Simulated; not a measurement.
# Amorphous Si: valence band and core levels

Aim: make a small model of amorphous Si and see how disorder spreads its core levels and valence spectrum.

Program: an electronic-structure code. Level of theory: DFT, PBE, plane-wave PAW, default files, scalar-relativistic. Results are calculated unless marked as measured.

## (1) Starting point

The cell holds 36 atoms: 36 Si. Its edges and angles: a = 9.030 Å, b = 9.030 Å, c = 9.030 Å, α = 90.0°, β = 90.0°, γ = 90.0°. How the cell was made: glass; density 2.28 g/cm³; hottest run set to 2800 K; random start, relaxed, three short dynamics runs, relaxed.

## (2) Relaxation

Random starting positions are first pushed apart, with loose settings.

input.yaml reads:

```yaml
crystal:
  lattice:
    - [9.030263927, 0.0, 0.0]
    - [0.0, 9.030263927, 0.0]
    - [0.0, 0.0, 9.030263927]
  atoms:
    - { symbol: Si, position: [0.0856491671, 0.2368105066, 0.8012744652] }
    - { symbol: Si, position: [0.5821620361, 0.0941286422, 0.4331269402] }
    - { symbol: Si, position: [0.4790512981, 0.1597389146, 0.7345771514] }
    - { symbol: Si, position: [0.1136720199, 0.3912281905, 0.5167401826] }
    - { symbol: Si, position: [0.4306280204, 0.5867985714, 0.7378377873] }
    - { symbol: Si, position: [0.6962159967, 0.292720749, 0.0014900835] }
    - { symbol: Si, position: [0.9734602748, 0.298401223, 0.313986002] }
    - { symbol: Si, position: [0.8917110704, 0.5851629399, 0.4713096652] }
    - { symbol: Si, position: [0.7732770096, 0.0303460077, 0.7069650957] }
    - { symbol: Si, position: [0.9314638547, 0.2071911681, 0.6300901998] }
    - { symbol: Si, position: [0.2187154246, 0.8298868743, 0.6576522109] }
    - { symbol: Si, position: [0.6827989079, 0.8200757502, 0.4285729043] }
    - { symbol: Si, position: [0.7587054612, 0.8784801847, 0.1023199219] }
    - { symbol: Si, position: [0.1463345698, 0.6984263449, 0.291978616] }
    - { symbol: Si, position: [0.3996562211, 0.6129094919, 0.1966392398] }
    - { symbol: Si, position: [0.5669778745, 0.9210796773, 0.2057750482] }
    - { symbol: Si, position: [0.6236927281, 0.606883788, 0.9705587631] }
    - { symbol: Si, position: [0.3692863061, 0.0848947722, 0.1935275815] }
    - { symbol: Si, position: [0.2138669907, 0.8586419322, 0.1267549797] }
    - { symbol: Si, position: [0.6798841672, 0.3682818351, 0.5897002868] }
    - { symbol: Si, position: [0.3886972304, 0.3804731641, 0.9094545798] }
    - { symbol: Si, position: [0.392970444, 0.3488515772, 0.3480197354] }
    - { symbol: Si, position: [0.921427462, 0.5629220649, 0.7439102074] }
    - { symbol: Si, position: [0.9471406632, 0.8421153871, 0.7440063436] }
    - { symbol: Si, position: [0.1739113494, 0.7678302622, 0.9376310347] }
    - { symbol: Si, position: [0.6691375731, 0.4053078421, 0.2651551902] }
    - { symbol: Si, position: [0.8727650626, 0.564917845, 0.9648155496] }
    - { symbol: Si, position: [0.5624684694, 0.666376925, 0.3239121955] }
    - { symbol: Si, position: [0.9624443813, 0.1356776064, 0.1153775127] }
    - { symbol: Si, position: [0.0122625678, 0.810896425, 0.4341795995] }
    - { symbol: Si, position: [0.6520735737, 0.5774224607, 0.6973859536] }
    - { symbol: Si, position: [0.2364670108, 0.2660980474, 0.1983722051] }
    - { symbol: Si, position: [0.8078668119, 0.8020806151, 0.910750228] }
    - { symbol: Si, position: [0.1903026772, 0.5015217002, 0.9266192075] }
    - { symbol: Si, position: [0.7467434606, 0.0641192984, 0.2125301822] }
    - { symbol: Si, position: [0.54564222, 0.229327602, 0.1870943016] }
kpoints:
  mp_grid: { grid: [1, 1, 1] }
scf:
  occupations: { method: fermi_dirac, width: 0.1 }
  n_extra_bands: 24
hamiltonian:
  xc: pbe
  pseudopotentials: { kind: paw }
output:
  forces: true
basis:
  ecutwfc: 320
relax:
  f_tol: 0.2
  max_steps: 25
```

Run with:

```
$ dft run input.yaml --threads 3 --pin off --max-ram 8192MiB --backend cpu --events-out ev --progress --plain --runs-dir out
```

Numbers of over 12 decimals in the logs are rounded to 6 here.

The program printed:

```text
Warning: basis.ecutwfc = 320 eV is below the records' recommended 420 eV, and the density's cutoff is lower with it unless basis.ecutrho_ratio is high enough to keep the records' density cutoff: compare with a run at a higher cutoff
scf.n_extra_bands = 24 over 72 filled bands (N_el = 144.0): the run solves 96 bands
Engine: dft, x86_64-unknown-linux-gnu
Pseudopotentials: kind: paw
Pseudopotential: Si, paw, valence charge 4, recommended cutoff 420 eV (normal), Si.paw
Functional definition: PBE
  parameter kappa = 0.804
  parameter beta = 0.066725
  exchange = pbe_x(kappa = kappa, mu = beta*pi^2/3)
  correlation = pbe_c(beta = beta)
Crystal: 36 atoms, lattice volume = 736.379 Å³
Basis set: ecut = 320 eV, 9627 PW (Γ), exchange–correlation on 108×108×108 points (8 copies of the dense FFT grid, shifted against one another)
Bands: 96, of which v1, the nominal top of the filled ones, is band 72 counted from 1 (71 counted from 0)
Symmetry: 1 space group operations
Space group: P1 (ITA 1), of the structure as read, at distance tolerance 9.0e-5 Å
k-points: 1
Non-local potential: Si, projectors of the file, l = 0: 2, l = 1: 2, l = 2: 2
PAW form: soft (Blöchl's): semilocal exchange-correlation on the pseudo side does not see the compensation charge
PAW one-centre angular grid: Si, 110 points (default); XC on 64 Gauss nodes
Initial density: superposition of atomic densities (neutral atoms: chi_scale 0, normalization atom), corrected by the library's trained network
Initial wavefunctions: pseudopotential atomic-orbital guess
Functional: x = pbe(κ = 0.804, μ = 0.219515), c = pbe(β = 0.066725)
SCF iter   1: F=—  HF=-22847.383744 eV  |F-HF|=—  |Δ(HF+E_count)|=         —  Δρ=8.15e-3  dr2=1.99e0  ethr=1.77e-3  ⟨swp⟩=9.0  Hψ=546  notcnv=0
preconditioner: auto → Kerker (q_TF=auto, 2.079 Å⁻¹)  [metal: Δε(μ)=0.172 eV  Ē_g=6.644 eV  σ=0.100 eV  W_gap=0.40  n_scr=92 (ndim 8)  ℏωp=16.4 eV  f_vac=0.005  D(μ)=13.92/eV (n_scr^D=80)]
SCF iter   2: F=—  HF=-22847.155163 eV  |F-HF|=—  |Δ(HF+E_count)|=   2.29e-1  Δρ=4.45e-3  dr2=4.89e-1  ethr=1.38e-3  ⟨swp⟩=1.0  Hψ=111  notcnv=0
SCF iter   3: F=—  HF=-22847.079906 eV  |F-HF|=—  |Δ(HF+E_count)|=   7.53e-2  Δρ=9.19e-4  dr2=1.32e-2  ethr=3.39e-4  ⟨swp⟩=4.0  Hψ=178  notcnv=0
SCF iter   4: F=—  HF=-22847.080140 eV  |F-HF|=—  |Δ(HF+E_count)|=   2.34e-4  Δρ=2.95e-4  dr2=2.36e-3  ethr=9.17e-6  ⟨swp⟩=3.0  Hψ=170  notcnv=0
SCF iter   5: F=—  HF=-22847.080479 eV  |F-HF|=—  |Δ(HF+E_count)|=   3.39e-4  Δρ=1.09e-4  dr2=3.01e-4  ethr=1.64e-6  ⟨swp⟩=3.0  Hψ=159  notcnv=0
SCF iter   6: F=—  HF=-22847.080633 eV  |F-HF|=—  |Δ(HF+E_count)|=   1.53e-4  Δρ=4.32e-5  dr2=6.87e-5  ethr=2.09e-7  ⟨swp⟩=2.0  Hψ=135  notcnv=0
SCF iter   7: F=-22847.080676 eV  HF=-22847.080671 eV  |F-HF|=5.35e-6  |Δ(HF+E_count)|=   3.82e-5  Δρ=1.86e-5  dr2=9.28e-6  ethr=4.77e-8  ⟨swp⟩=4.0  Hψ=308  notcnv=0
SCF 1 converged in 7 iterations: F = -22847.080676 eV  dr2 = 9.28e-6
  greatest PAW one-centre occupation: 0.725 electrons in one spin orbital (limit 2), on the Si atom at site 12 (counted from 0), in its partial waves of l = 0
relax step   1: F+E_penalty+E_count = -22847.08067610 eV  Δ(F+E_penalty+E_count) = +0.000e0 eV  max|allowed force component| = 7.748e0 eV/Å  Δτ_max = 0.0000 Å  (7 SCF iters, dr2 threshold 1.00e-4 eV, accepted)
Initial density: handed on by an earlier stage of this run
Initial wavefunctions: those handed on with the density
iter 1 solved again at ethr=2.63e-3 eV; its pass at ethr=3.10e-3 eV (dr2=3.79e0 eV) is discarded
SCF iter   1: F=—  HF=-22862.190099 eV  |F-HF|=—  |Δ(HF+E_count)|=         —  Δρ=1.34e-2  dr2=3.75e0  ethr=2.63e-3  ⟨swp⟩=1.0  Hψ=460  notcnv=0
preconditioner: auto → Resta (q_TF=auto, 2.079 Å⁻¹)  ε∞=7.2  [insulator: Δε(μ)=0.354 eV  Ē_g=6.600 eV  σ=0.100 eV  W_gap=0.52  n_scr=92 (ndim 8)  ℏωp=16.4 eV  f_vac=0.007  D(μ)=14.69/eV (n_scr^D=80)  ε∞_Penn≈7.2]
SCF iter   2: F=—  HF=-22861.492436 eV  |F-HF|=—  |Δ(HF+E_count)|=   6.98e-1  Δρ=5.81e-3  dr2=3.99e-1  ethr=2.61e-3  ⟨swp⟩=4.0  Hψ=168  notcnv=0
preconditioner: auto → Kerker (q_TF=auto, 2.079 Å⁻¹)  [metal: Δε(μ)=0.299 eV  Ē_g=6.614 eV  σ=0.100 eV  W_gap=0.46  n_scr=92 (ndim 8)  ℏωp=16.4 eV  f_vac=0.007  D(μ)=15.10/eV (n_scr^D=80)]
SCF iter   3: F=—  HF=-22861.412617 eV  |F-HF|=—  |Δ(HF+E_count)|=   7.98e-2  Δρ=2.73e-3  dr2=8.45e-2  ethr=2.77e-4  ⟨swp⟩=2.0  Hψ=102  notcnv=0
SCF iter   4: F=—  HF=-22861.397243 eV  |F-HF|=—  |Δ(HF+E_count)|=   1.54e-2  Δρ=4.00e-4  dr2=2.91e-3  ethr=5.87e-5  ⟨swp⟩=3.0  Hψ=203  notcnv=0
SCF iter   5: F=—  HF=-22861.397209 eV  |F-HF|=—  |Δ(HF+E_count)|=   3.46e-5  Δρ=1.26e-4  dr2=3.70e-4  ethr=2.02e-6  ⟨swp⟩=2.0  Hψ=171  notcnv=0
SCF iter   6: F=-22861.397259 eV  HF=-22861.397252 eV  |F-HF|=7.39e-6  |Δ(HF+E_count)|=   4.33e-5  Δρ=4.48e-5  dr2=4.78e-5  ethr=6.94e-8  ⟨swp⟩=2.0  Hψ=348  notcnv=0
SCF 2 converged in 6 iterations: F = -22861.397259 eV  dr2 = 4.78e-5
  greatest PAW one-centre occupation: 0.717 electrons in one spin orbital (limit 2), on the Si atom at site 2 (counted from 0), in its partial waves of l = 0
relax step   2: F+E_penalty+E_count = -22861.39725925 eV  Δ(F+E_penalty+E_count) = -1.432e1 eV  max|allowed force component| = 2.846e0 eV/Å  Δτ_max = 0.1984 Å  (6 SCF iters, dr2 threshold 1.00e-4 eV, accepted)
iter 1 solved again at ethr=1.29e-3 eV; its pass at ethr=3.10e-3 eV (dr2=1.86e0 eV) is discarded
SCF iter   1: F=—  HF=-22868.440897 eV  |F-HF|=—  |Δ(HF+E_count)|=         —  Δρ=9.30e-3  dr2=1.77e0  ethr=1.29e-3  ⟨swp⟩=1.0  Hψ=439  notcnv=0
preconditioner: auto → Kerker (q_TF=auto, 2.079 Å⁻¹)  [metal: Δε(μ)=0.169 eV  Ē_g=6.616 eV  σ=0.100 eV  W_gap=0.39  n_scr=92 (ndim 8)  ℏωp=16.4 eV  f_vac=0.007  D(μ)=12.10/eV (n_scr^D=80)]
SCF iter   2: F=—  HF=-22868.167042 eV  |F-HF|=—  |Δ(HF+E_count)|=   2.74e-1  Δρ=4.91e-3  dr2=4.08e-1  ethr=1.23e-3  ⟨swp⟩=1.0  Hψ=96  notcnv=0
SCF iter   3: F=—  HF=-22868.088465 eV  |F-HF|=—  |Δ(HF+E_count)|=   7.86e-2  Δρ=7.54e-4  dr2=5.00e-3  ethr=2.84e-4  ⟨swp⟩=3.0  Hψ=184  notcnv=0
SCF iter   4: F=—  HF=-22868.088914 eV  |F-HF|=—  |Δ(HF+E_count)|=   4.48e-4  Δρ=1.94e-4  dr2=6.76e-4  ethr=3.47e-6  ⟨swp⟩=2.0  Hψ=164  notcnv=0
SCF iter   5: F=-22868.089023 eV  HF=-22868.089004 eV  |F-HF|=1.84e-5  |Δ(HF+E_count)|=   9.07e-5  Δρ=6.33e-5  dr2=8.88e-5  ethr=6.94e-8  ⟨swp⟩=3.0  Hψ=382  notcnv=0
SCF 3 converged in 5 iterations: F = -22868.089023 eV  dr2 = 8.88e-5
  greatest PAW one-centre occupation: 0.712 electrons in one spin orbital (limit 2), on the Si atom at site 10 (counted from 0), in its partial waves of l = 0
[...]
relax step  20: F+E_penalty+E_count = -22881.72215206 eV  Δ(F+E_penalty+E_count) = -2.370e-1 eV  max|allowed force component| = 1.959e-1 eV/Å  Δτ_max = 0.1950 Å  (9 SCF iters, accepted)
relax step  21: F+E_penalty+E_count = -22881.90610958 eV  Δ(F+E_penalty+E_count) = -1.840e-1 eV  max|allowed force component| = 1.745e-1 eV/Å  Δτ_max = 0.1947 Å  (9 SCF iters, accepted)
SCF iter   1: F=—  HF=-22882.078374 eV  |F-HF|=—  |Δ(HF+E_count)|=         —  Δρ=3.62e-3  dr2=1.17e-1  ethr=7.45e-4  ⟨swp⟩=6.0  Hψ=269  notcnv=0
preconditioner: auto → LDOS  [insulator: Δε(μ)=0.548 eV  Ē_g=6.926 eV  σ=0.100 eV  W_gap=0.88  n_scr=92 (ndim 8)  ℏωp=16.4 eV  f_vac=0.038  D(μ)=2.53/eV (n_scr^D=6)  ε∞_Penn≈6.6  β→1.0]
SCF iter   2: F=—  HF=-22882.106642 eV  |F-HF|=—  |Δ(HF+E_count)|=   2.83e-2  Δρ=2.12e-3  dr2=2.41e-1  ethr=8.16e-5  ⟨swp⟩=4.0  Hψ=261  notcnv=0
SCF iter   3: F=—  HF=-22882.075247 eV  |F-HF|=—  |Δ(HF+E_count)|=   3.14e-2  Δρ=1.06e-3  dr2=7.48e-2  ethr=8.16e-5  ⟨swp⟩=2.0  Hψ=150  notcnv=0
SCF iter   4: F=—  HF=-22882.065604 eV  |F-HF|=—  |Δ(HF+E_count)|=   9.64e-3  Δρ=3.77e-4  dr2=6.00e-3  ethr=5.19e-5  ⟨swp⟩=2.0  Hψ=113  notcnv=0
SCF iter   5: F=—  HF=-22882.064447 eV  |F-HF|=—  |Δ(HF+E_count)|=   1.16e-3  Δρ=9.97e-5  dr2=2.44e-4  ethr=4.17e-6  ⟨swp⟩=2.0  Hψ=128  notcnv=0
SCF iter   6: F=—  HF=-22882.064425 eV  |F-HF|=—  |Δ(HF+E_count)|=   2.19e-5  Δρ=3.41e-5  dr2=1.65e-5  ethr=1.69e-7  ⟨swp⟩=2.0  Hψ=170  notcnv=0
SCF iter   7: F=—  HF=-22882.064886 eV  |F-HF|=—  |Δ(HF+E_count)|=   4.62e-4  Δρ=1.73e-5  dr2=7.81e-6  ethr=1.15e-8  ⟨swp⟩=2.0  Hψ=168  notcnv=0
SCF iter   8: F=—  HF=-22882.064886 eV  |F-HF|=—  |Δ(HF+E_count)|=   2.57e-7  Δρ=7.37e-6  dr2=4.39e-7  ethr=5.42e-9  ⟨swp⟩=2.0  Hψ=121  notcnv=0
SCF iter   9: F=—  HF=-22882.064886 eV  |F-HF|=—  |Δ(HF+E_count)|=   2.23e-7  Δρ=2.72e-6  dr2=1.34e-7  ethr=6.94e-11  ⟨swp⟩=5.0  Hψ=349  notcnv=0
SCF iter  10: F=-22882.064886 eV  HF=-22882.064886 eV  |F-HF|=4.05e-9  |Δ(HF+E_count)|=   2.16e-8  Δρ=1.07e-6  dr2=1.64e-8  ethr=6.94e-11  ⟨swp⟩=4.0  Hψ=299  notcnv=0
SCF 22 converged in 10 iterations: F = -22882.064886 eV  dr2 = 1.64e-8
  greatest PAW one-centre occupation: 0.702 electrons in one spin orbital (limit 2), on the Si atom at site 29 (counted from 0), in its partial waves of l = 0
relax step  22: F+E_penalty+E_count = -22882.06488640 eV  Δ(F+E_penalty+E_count) = -1.588e-1 eV  max|allowed force component| = 1.758e-1 eV/Å  Δτ_max = 0.1934 Å  (10 SCF iters, accepted)
SCF converged after 10 iterations
Free energy (F): -22882.064886 eV
Harris-Foulkes:  -22882.064886 eV  (|F-HF|=4.05e-9)
Internal energy: -22881.960748 eV  (E = F + TS)
E sigma→0 (E₀):  -22882.012817 eV
Entropy (-TS):   -0.104139 eV (-2.893 meV/atom)
Fermi energy:    6.154268 eV
--- Per-component energies (eV) ---
  E_band       = 157.908449
  E_kinetic    = 1371.551640
  E_local      = -1457.710020  (includes V_loc(G=0)·N_el)
  E_nonlocal   = 915.007042
  E_hartree    = 527.925882
  E_xc         = -1968.243753
  E_vxc        = -1657.116264  (∫ρ·V_xc dr)
  E_paw        = -18438.834105  (= ΣΔE_a)
  E_vpaw       = -69.676559  (= ΣTr[D̂ρ^β])
  E_aug_tail   = 0.000647  (compensation charges beyond the density's cutoff)
  E_ewald      = -3831.658081
  E_smearing   = -0.104139  (= −TS)
  E_closure    = 0.000000  (closes the sum)
  Σ components = -22882.064886   (vs F -22882.064886, Δ=0.00e0)
--- Forces (eV/Å), atoms counted from 1 ---
  atom   1  Si    -0.06730027     0.02676814     0.07563504
  atom   2  Si    -0.04903953    -0.10920856     0.00803744
  atom   3  Si    -0.12274926     0.10206760    -0.15934529
  atom   4  Si     0.05087796    -0.03314725    -0.00255503
  atom   5  Si     0.06548344    -0.00381761     0.05316865
  atom   6  Si     0.07540734     0.05703980    -0.04784777
  atom   7  Si     0.03864320    -0.01401317    -0.01289265
  atom   8  Si    -0.02189929    -0.01587405     0.00637922
  atom   9  Si    -0.06503667    -0.06806704     0.02151275
  atom  10  Si    -0.02585757     0.02436693     0.00330967
  atom  11  Si    -0.08685764    -0.00555243     0.01315222
  atom  12  Si     0.06388204     0.04514407     0.17576563
  atom  13  Si    -0.05076331    -0.05805295     0.07100097
  atom  14  Si     0.00585056     0.02384377    -0.00299543
  atom  15  Si     0.00332216    -0.08330478     0.07365588
  atom  16  Si     0.00304792     0.01366787    -0.11462901
  atom  17  Si    -0.05025540     0.01530134     0.07831971
  atom  18  Si    -0.01869753    -0.01133604     0.09027832
  atom  19  Si     0.03149959     0.02064071     0.01598907
  atom  20  Si     0.07374148    -0.13501892     0.14918224
  atom  21  Si     0.08591536    -0.08117175    -0.07940956
  atom  22  Si    -0.03797209     0.03194610    -0.03563551
  atom  23  Si    -0.03048124     0.00815083    -0.06303259
  atom  24  Si     0.00575159    -0.03654522     0.02134460
  atom  25  Si    -0.01718007     0.00589035    -0.04478596
  atom  26  Si    -0.02857595     0.09754203    -0.06554614
  atom  27  Si     0.08467722     0.01321740    -0.06344899
  atom  28  Si     0.10152018     0.11137570     0.02811956
  atom  29  Si    -0.08019576     0.02653407    -0.00090905
  atom  30  Si    -0.03796080     0.01311020    -0.03124642
  atom  31  Si     0.02406840     0.02909746     0.01075664
  atom  32  Si    -0.01229613    -0.01960013    -0.01014258
  atom  33  Si     0.04807985     0.00338587     0.02065675
  atom  34  Si    -0.04374011    -0.02385649     0.01410730
  atom  35  Si     0.02558906     0.03904421    -0.15914600
  atom  36  Si     0.05948936    -0.00956217    -0.03681712
  max |Σ_I F_I| component: 1.34e-5 eV/Å
--- Relaxed structure (22 steps of the walk, 22 accepted, 0 SCFs on fresh bases) ---
  F+E_penalty+E_count = -22882.06488640 eV   max|allowed force component| = 1.758e-1 eV/Å
  atoms:
    - { symbol: Si, position: [0.129681, 0.312312, 0.838969] }
    - { symbol: Si, position: [0.536347, 0.105630, 0.489738] }
    - { symbol: Si, position: [0.512076, 0.295861, 0.686545] }
    - { symbol: Si, position: [0.183433, 0.343191, 0.557972] }
    - { symbol: Si, position: [0.399853, 0.604928, 0.822542] }
    - { symbol: Si, position: [0.733529, 0.277328, -0.128186] }
    - { symbol: Si, position: [0.971574, 0.310632, 0.329658] }
    - { symbol: Si, position: [0.906765, 0.662644, 0.343269] }
    - { symbol: Si, position: [0.882989, -0.00713664, 0.732953] }
    - { symbol: Si, position: [0.913471, 0.279645, 0.627094] }
    - { symbol: Si, position: [0.221762, 0.620075, 0.609619] }
    - { symbol: Si, position: [0.673592, 0.887723, 0.540294] }
    - { symbol: Si, position: [0.906815, 0.896727, 0.164629] }
    - { symbol: Si, position: [0.184277, 0.671484, 0.343601] }
    - { symbol: Si, position: [0.335302, 0.541562, 0.164781] }
    - { symbol: Si, position: [0.605767, 0.829188, 0.251187] }
    - { symbol: Si, position: [0.578358, 0.665694, 1.022458] }
    - { symbol: Si, position: [0.424189, 0.025289, 0.235729] }
    - { symbol: Si, position: [0.183846, 0.894070, 0.191752] }
    - { symbol: Si, position: [0.685534, 0.337575, 0.481905] }
    - { symbol: Si, position: [0.387182, 0.341213, 0.927290] }
    - { symbol: Si, position: [0.385022, 0.302222, 0.344163] }
    - { symbol: Si, position: [0.838825, 0.569719, 0.609454] }
    - { symbol: Si, position: [1.001553, 0.727583, 0.744694] }
    - { symbol: Si, position: [0.196790, 0.713124, 0.988734] }
    - { symbol: Si, position: [0.759271, 0.466477, 0.228947] }
    - { symbol: Si, position: [0.801424, 0.532216, 0.941000] }
    - { symbol: Si, position: [0.505545, 0.607495, 0.364106] }
    - { symbol: Si, position: [0.953035, 0.145139, -0.041911] }
    - { symbol: Si, position: [-0.071413, 0.936242, 0.471469] }
    - { symbol: Si, position: [0.575770, 0.645509, 0.622393] }
    - { symbol: Si, position: [0.179143, 0.262042, 0.153642] }
    - { symbol: Si, position: [0.797479, 0.815381, 0.931264] }
    - { symbol: Si, position: [0.055282, 0.494276, 1.036415] }
    - { symbol: Si, position: [0.792720, 0.117762, 0.268217] }
    - { symbol: Si, position: [0.572741, 0.257204, 0.133706] }
```

Run time: 33 s. Hardware: 3 threads of Intel Xeon at 2.80GHz (Skylake/Cascade Lake), shared host; peak memory 0.5 GiB.

Relaxation path:

| step | energy less that of the first step (eV) | largest force component (eV/Å) |
| --- | --- | --- |
| 1 | 0.0000 | 7.7475 |
| 2 | -14.3166 | 2.8463 |
| 3 | -21.0083 | 1.7145 |
| 4 | -24.3715 | 1.2676 |
| 5 | -26.3971 | 0.8746 |
| 6 | -27.7460 | 0.6030 |
| 7 | -28.7900 | 0.6766 |
| 8 | -29.6301 | 0.6376 |
| 9 | -30.3441 | 0.6123 |
| 10 | -31.0351 | 0.4750 |
| 11 | -31.8132 | 0.5109 |
| 12 | -32.4100 | 0.5710 |
| 13 | -32.8596 | 0.4633 |
| 14 | -33.2795 | 0.4712 |
| 15 | -33.6299 | 0.3341 |
| 16 | -33.8927 | 0.1936 |
| 17 | -33.8927 | 0.1935 |
| 18 | -34.1479 | 0.2041 |
| 19 | -34.4045 | 0.2017 |
| 20 | -34.6415 | 0.1959 |
| 21 | -34.8254 | 0.1745 |
| 22 | -34.9842 | 0.1758 |

The atoms that moved most (Å):

| atom | dx | dy | dz | length |
| --- | --- | --- | --- | --- |
| Si11 | 0.028 | -1.895 | -0.434 | 1.944 |
| Si34 | -1.219 | -0.065 | 0.991 | 1.573 |
| Si13 | 1.337 | 0.165 | 0.563 | 1.460 |
| Si23 | -0.746 | 0.061 | -1.214 | 1.426 |
| Si29 | -0.085 | 0.085 | -1.420 | 1.425 |
| Si30 | -0.756 | 1.132 | 0.337 | 1.402 |
| Si8 | 0.136 | 0.700 | -1.156 | 1.358 |
| Si3 | 0.298 | 1.229 | -0.434 | 1.337 |

This step gave:

```
free energy             : -22882.0649 eV
energy at zero smearing : -22882.0128 eV
smearing term TS        : 0.1041 eV
Fermi energy            : 6.154 eV
gap by band count       : 0.5619 eV
symmetry operations     : 1
```

The relaxation ends 972 meV an atom lower, with a largest force component of 0.18 eV/Å.

(Continued in part 2 of 7.)

[Logs are printed without paths, hosts, clocks, repeated set-up lines and the standing remarks that a program may print on its own settings, such as how far it seeks lower states.]

[Hosts, paths, dates, database ids (printed as entryN), source tags and the programs' standing remarks are cut or masked in the printed files.]

[Maps of the electrostatic potential energy from the program leave out the sawtooth potential of an applied field or a dipole correction, so their vacuum need not be flat; work functions include it.]
